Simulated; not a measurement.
# Changing one interface of Ni/hBN/Cu, part 9 of 9

Aim: how does a layer inserted at one face change the conductance of Ni/hBN/Cu? The lower electrode is Ni fcc(111), the upper one Cu fcc(111); the barrier is hBN sheets (three sheets in the relaxed core). In the first transport cell, after relaxation, the nearest pair of electrode and barrier is Ni–N at 2.11 Å, along the normal, at the lower face and Cu–N at 3.10 Å, along the normal, too long for a bond, at the upper one. A gap without bonds adds to the barrier. Added layers are forced onto the same net, whatever their own spacing. All share a net of side 2.489 Å, which strains the lower electrode by +0.0 %, the upper one by -3.0 % and the barrier by -0.8 %, against typed lattice constants near PBE's. The first steps treat the bulk electrodes alone.

PBE+D3(BJ) DFT, plane waves, PAW files (the session's first sound run).

So far, conductance g0 of the junction (G₀): step 6 (conductance, inserted clean, atomic planes in the barrier 3) 2.0e-4; step 9 (conductance, inserted 2 monolayer of Ag at the left face, gap between the …) 1.0e-4.

## (13) The runs side by side

This step: Conductance with and without an inserted layer.

No new run: the results side by side.

Ladder, by row:

| level | run | G (S/m²) | resistance beyond half of each lead's own (Ω µm²) | core seconds |
| --- | --- | --- | --- | --- |
| clean | converged | 2.83e11 | 3.527 | 1698 |
| 2 monolayer of Ag at the left face | converged | 1.46e11 | 6.829 | 1896 |
| 2 monolayer of Ru at the left face | converged | 1.51e11 | 6.62 | 2416 |

## (14) A check of the settings

This step: LDA DFT, plane waves, PAW files; ballistic transmission by layer matching between semi-infinite leads; changed: hamiltonian.xc = "lda".

System of this step: Ni/hBN/Cu. The cell holds 24 atoms: 10 Ni, 3 B, 3 N and 8 Cu. Cell: a = 2.489 Å, b = 2.489 Å, c = 58.189 Å, α = 90.0°, β = 90.0°, γ = 120.0°. Regions: left electrode, 10 atoms (10 Ni); barrier, 6 atoms (3 B and 3 N); right electrode, 8 atoms (8 Cu). Vacuum lies along c.

This run repeats an earlier one, its twin (the spectrum run, 3 atomic planes between the electrodes, clean), with one setting changed (hamiltonian.xc; files written aside). It is meant to test how much rests on the functional. Where the input is shown as a difference, that is against the step before, not the twin.

Input file input.yaml:

```yaml
crystal:
  lattice:
    - [2.489, 0.0, 0.0]
    - [-1.2445, 2.15553723, 0.0]
    - [0.0, 0.0, 58.1893292308]
  atoms:
    - { symbol: Ni, position: [0.0, 0.0, 0.1202969701], spin: 0.7 }
    - { symbol: Ni, position: [0.33333333, 0.66666667, 0.1546010703], spin: 0.7 }
    - { symbol: Ni, position: [0.66666667, 0.33333333, 0.1889051705], spin: 0.7 }
    - { symbol: Ni, position: [0.0, 0.0, 0.2232092707], spin: 0.7 }
    - { symbol: Ni, position: [0.33333333, 0.66666667, 0.2575133709], spin: 0.7 }
    - { symbol: Ni, position: [0.66666667, 0.33333333, 0.2918174711], spin: 0.7 }
    - { symbol: Ni, position: [0.0, 0.0, 0.3261215713], spin: 0.7 }
    - { symbol: Ni, position: [0.33333333, 0.66666667, 0.3604256715], spin: 0.7 }
    - { symbol: Ni, position: [0.66666667, 0.33333333, 0.3947297717], spin: 0.7 }
    - { symbol: Ni, position: [0.0, 0.0, 0.4290163458], spin: 0.7 }
    - { symbol: B, position: [0.66666667, 0.33333333, 0.4632987753] }
    - { symbol: "N", position: [0.0, 0.0, 0.4652935247] }
    - { symbol: "N", position: [0.66666667, 0.33333333, 0.5201415887] }
    - { symbol: B, position: [0.0, 0.0, 0.5201636702] }
    - { symbol: B, position: [0.66666667, 0.33333333, 0.5771409822] }
    - { symbol: "N", position: [0.0, 0.0, 0.5769266956] }
    - { symbol: Cu, position: [0.0, 0.0, 0.6302149582] }
    - { symbol: Cu, position: [0.33333333, 0.66666667, 0.6659069044] }
    - { symbol: Cu, position: [0.66666667, 0.33333333, 0.701539592] }
    - { symbol: Cu, position: [0.0, 0.0, 0.7371722796] }
    - { symbol: Cu, position: [0.33333333, 0.66666667, 0.7728049671] }
    - { symbol: Cu, position: [0.66666667, 0.33333333, 0.8084376547] }
    - { symbol: Cu, position: [0.0, 0.0, 0.8440703423] }
    - { symbol: Cu, position: [0.33333333, 0.66666667, 0.8797030299] }
magnetization:
  spin_polarized: true
kpoints:
  mp_grid: { grid: [12, 12, 1] }
scf:
  occupations: { method: fermi_dirac, width: 0.1 }
  max_iter: 150
hamiltonian:
  xc: lda
output:
  transmission:
    kmesh: [18, 18]
    e_range: [-3, 3]
    de: 0.1
    leads: [[4, 5], [20, 21]]
  dos: { projected: true, e_range: [-6, 5], de: 0.05 }
  write_potential: true
  write_density: true
  volumetric_format: npy
```

Launch:

```console
$ dft run input.yaml --threads 4 --pin off --max-ram 12288MiB --backend cpu --events-out ev --progress --plain --runs-dir out
```

Numbers of over 12 decimals in the logs are rounded to 6 here.

The program printed:

```text
Engine: dft, x86_64-unknown-linux-gnu
Pseudopotentials: kind: paw
Pseudopotential: Ni, paw, valence charge 18, recommended cutoff 420 eV (normal), Ni.paw
Pseudopotential: B, paw, valence charge 3, recommended cutoff 420 eV (normal), B.paw
Pseudopotential: N, paw, valence charge 5, recommended cutoff 420 eV (normal), N.paw
Pseudopotential: Cu, paw, valence charge 19, recommended cutoff 420 eV (normal), Cu.paw
Functional definition: SPW92
  exchange = slater_x
  correlation = pw_c
Crystal: 24 atoms, lattice volume = 312.193 Å³
Basis set: ecut = 420 eV, 5841 PW (Γ)
Bands: 218, of which v1, the nominal top of the filled ones, is band 178 counted from 1 (177 counted from 0)
Symmetry: 6 space group operations
Space group: P3m1 (ITA 156), of the structure as read, at distance tolerance 6.8e-5 Å
Magnetic group: BNS 156.49 (UNI 1279), of the structure as read, at distance tolerance 6.8e-5 Å
k-points: 19 of 144 (time reversal used)
Non-local potential: Ni, projectors of the file, l = 0: 3, l = 1: 2, l = 2: 3, l = 3: 1
Non-local potential: B, projectors of the file, l = 0: 2, l = 1: 2, l = 2: 1
Non-local potential: N, projectors of the file, l = 0: 2, l = 1: 2, l = 2: 1
Non-local potential: Cu, projectors of the file, l = 0: 3, l = 1: 2, l = 2: 3, l = 3: 1
PAW form: soft (Blöchl's): semilocal exchange-correlation on the pseudo side does not see the compensation charge
PAW frozen core: Ni, regenerated for the run's functional, and the local potential with it (the file was generated under x = pbe(κ = 0.804, μ = 0.219515), c = pbe(β = 0.066725))
PAW frozen core: B, regenerated for the run's functional, and the local potential with it (the file was generated under x = pbe(κ = 0.804, μ = 0.219515), c = pbe(β = 0.066725))
PAW frozen core: N, regenerated for the run's functional, and the local potential with it (the file was generated under x = pbe(κ = 0.804, μ = 0.219515), c = pbe(β = 0.066725))
PAW frozen core: Cu, regenerated for the run's functional, and the local potential with it (the file was generated under x = pbe(κ = 0.804, μ = 0.219515), c = pbe(β = 0.066725))
PAW one-centre angular grid: Ni, 590 points (default); XC on 64 Gauss nodes
PAW one-centre angular grid: B, 110 points (default); XC on 64 Gauss nodes
PAW one-centre angular grid: N, 110 points (default); XC on 64 Gauss nodes
PAW one-centre angular grid: Cu, 590 points (default); XC on 64 Gauss nodes
Starting moments: Σ|m| = 7 μB on 10 of 24 sites
Initial wavefunctions: pseudopotential atomic-orbital guess
Functional: x = slater, c = lda
SCF iter   1: F=—  HF=-111757.056030 eV  |F-HF|=—  |Δ(HF+E_count)|=         —  Δρ=1.79e-1 (↑1.66e-1 ↓1.79e-1)  dr2=9.12e3  dr2_m=6.89e0  M=0.947 μB ∫|m|=1.107 μB  β_m=0.30  ethr=3.10e-3  ⟨swp⟩=6.4  Hψ=32443  notcnv=0  defer=186
Mixer restart at iter 1: flushing history
[...]
SCF iter   3: F=—  HF=-111753.681460 eV  |F-HF|=—  |Δ(HF+E_count)|=    7.68e0  Δρ=6.88e-2 (↑6.88e-2 ↓6.81e-2)  dr2=1.33e3  dr2_m=1.63e-1  M=4.199 μB ∫|m|=4.473 μB  β_m=0.27  ethr=3.10e-3  ⟨swp⟩=2.9  Hψ=16109  notcnv=0  defer=860
SCF iter   4: F=—  HF=-111755.444038 eV  |F-HF|=—  |Δ(HF+E_count)|=    1.76e0  Δρ=3.26e-2 (↑3.26e-2 ↓2.19e-2)  dr2=3.28e2  dr2_m=6.07e-1  M=4.962 μB ∫|m|=5.341 μB  β_m=0.42  ethr=3.10e-3  ⟨swp⟩=2.2  Hψ=13509  notcnv=0  defer=827
SCF iter   5: F=—  HF=-111756.635746 eV  |F-HF|=—  |Δ(HF+E_count)|=    1.19e0  Δρ=2.38e-2 (↑2.38e-2 ↓1.57e-2)  dr2=5.32e1  dr2_m=2.77e-1  M=5.220 μB ∫|m|=5.744 μB  β_m=0.43  ethr=3.10e-3  ⟨swp⟩=2.1  Hψ=9947  notcnv=0  defer=840
SCF iter   6: F=—  HF=-111755.907667 eV  |F-HF|=—  |Δ(HF+E_count)|=   7.28e-1  Δρ=1.83e-2 (↑9.54e-3 ↓1.83e-2)  dr2=5.89e0  dr2_m=2.43e-1  M=5.821 μB ∫|m|=6.431 μB  β_m=0.42  ethr=3.10e-3  ⟨swp⟩=2.2  Hψ=11492  notcnv=0  defer=845
SCF iter   7: F=—  HF=-111756.087117 eV  |F-HF|=—  |Δ(HF+E_count)|=   1.79e-1  Δρ=7.15e-3 (↑3.51e-3 ↓7.15e-3)  dr2=1.58e0  dr2_m=6.41e-2  M=5.864 μB ∫|m|=6.470 μB  β_m=0.55  ethr=1.65e-3  ⟨swp⟩=2.1  Hψ=9341  notcnv=0  defer=838
SCF iter   8: F=—  HF=-111756.062503 eV  |F-HF|=—  |Δ(HF+E_count)|=   2.46e-2  Δρ=3.66e-3 (↑2.95e-3 ↓3.66e-3)  dr2=1.17e0  dr2_m=5.14e-3  M=6.002 μB ∫|m|=6.624 μB  β_m=0.56  ethr=4.44e-4  ⟨swp⟩=2.0  Hψ=10327  notcnv=0  defer=847
SCF iter   9: F=—  HF=-111756.006395 eV  |F-HF|=—  |Δ(HF+E_count)|=   5.61e-2  Δρ=3.96e-3 (↑3.46e-3 ↓3.96e-3)  dr2=3.84e-1  dr2_m=1.35e-3  M=6.030 μB ∫|m|=6.666 μB  β_m=0.51  ethr=3.28e-4  ⟨swp⟩=2.1  Hψ=11700  notcnv=0  defer=851
[...]
iter 54 did not close the SCF: its close was put off for an unfilled level that stood over its bar (scf_convergence_deferred on its scf_iter line)
SCF iter  54: F=-111755.973559 eV  HF=-111755.973559 eV  |F-HF|=3.06e-9  |Δ(HF+E_count)|=  1.31e-10  Δρ=3.78e-7 (↑9.34e-8 ↓3.78e-7)  dr2=2.70e-9  dr2_m=6.34e-11  M=5.984 μB ∫|m|=6.623 μB  ethr=1.00e-12  ⟨swp⟩=1.4  Hψ=17478  notcnv=0
iter 55 did not close the SCF: its close was put off for an unfilled level that stood over its bar (scf_convergence_deferred on its scf_iter line)
SCF iter  55: F=-111755.973559 eV  HF=-111755.973559 eV  |F-HF|=8.15e-10  |Δ(HF+E_count)|=  4.66e-10  Δρ=6.59e-8 (↑1.53e-8 ↓6.59e-8)  dr2=1.95e-10  dr2_m=2.30e-12  M=5.984 μB ∫|m|=6.623 μB  ethr=1.00e-12  ⟨swp⟩=1.0  Hψ=16720  notcnv=0
iter 56 did not close the SCF: its close was put off for an unfilled level that stood over its bar (scf_convergence_deferred on its scf_iter line)
SCF iter  56: F=-111755.973559 eV  HF=-111755.973559 eV  |F-HF|=1.32e-9  |Δ(HF+E_count)|=  2.62e-10  Δρ=7.20e-8 (↑1.98e-8 ↓7.20e-8)  dr2=1.15e-9  dr2_m=2.53e-12  M=5.984 μB ∫|m|=6.623 μB  ethr=1.00e-12  ⟨swp⟩=1.0  Hψ=16720  notcnv=0
iter 57 did not close the SCF: its close was put off for an unfilled level that stood over its bar (scf_convergence_deferred on its scf_iter line)
SCF iter  57: F=-111755.973559 eV  HF=-111755.973559 eV  |F-HF|=2.18e-10  |Δ(HF+E_count)|=  2.91e-11  Δρ=1.81e-8 (↑3.92e-9 ↓1.81e-8)  dr2=2.07e-11  dr2_m=1.76e-13  M=5.984 μB ∫|m|=6.623 μB  ethr=1.00e-12  ⟨swp⟩=1.0  Hψ=16720  notcnv=0
iter 58 did not close the SCF: its close was put off for an unfilled level that stood over its bar (scf_convergence_deferred on its scf_iter line)
SCF iter  58: F=-111755.973559 eV  HF=-111755.973559 eV  |F-HF|=5.24e-10  |Δ(HF+E_count)|=  2.91e-11  Δρ=1.91e-8 (↑3.90e-9 ↓1.91e-8)  dr2=3.97e-11  dr2_m=1.91e-13  M=5.984 μB ∫|m|=6.623 μB  ethr=1.00e-12  ⟨swp⟩=1.0  Hψ=16720  notcnv=0
```

The job ended after 22 min (4 threads of Intel Xeon Platinum 8259CL at 2.50GHz (Skylake/Cascade Lake), shared host; peak memory 7.6 GiB).

Residual by cycle:

cycle, log10 residual and a bar from the least value:
```
        1        4.0 ##############################
        6        0.8 #######################
       11       -1.3 ###################
       17       -5.4 ##########
       22       -6.9 #######
       27       -6.0 #########
       32       -7.5 ######
       37       -7.2 #######
       42       -8.6 ####
       48       -7.8 ######
       53       -8.7 ####
       58      -10.4
```

The run was cut off at its time limit.

After 58 cycles the residual stands at 4.0e-11.

## (15) Outcome

```json
{
 "conductance, clean": "2.8e11 S/m²",
 "conductance, 2 monolayer of Ag at the left face": "1.5e11 S/m²",
 "conductance, 2 monolayer of Ru at the left face": "1.5e11 S/m²"
}
```

**Reading.** With 2 monolayer of Ag at the left face the conductance is 0.52 times that of the clean junction. With 2 monolayer of Ru at the left face the conductance is 0.53 times that of the clean junction. For band edges and narrow resonances between the energies solved the program's estimate reaches 55 %, so such features can't be ruled out. The program's largest other error estimate on these conductances is 19 %, from the leads' potential steps. No spin-orbit coupling, phonons, disorder or image charges enter; the interfaces are ordered, one cell wide and lattice-matched by strain. Semilocal gaps are too small, which can bring a band edge of the barrier nearer to the Fermi level than it is.

[Logs are printed without paths, hosts, clocks, repeated set-up lines and the standing remarks that a program may print on its own settings, such as how far it seeks lower states.]

[Hosts, paths, dates, database ids (printed as entryN), source tags and the programs' standing remarks are cut or masked in the printed files.]
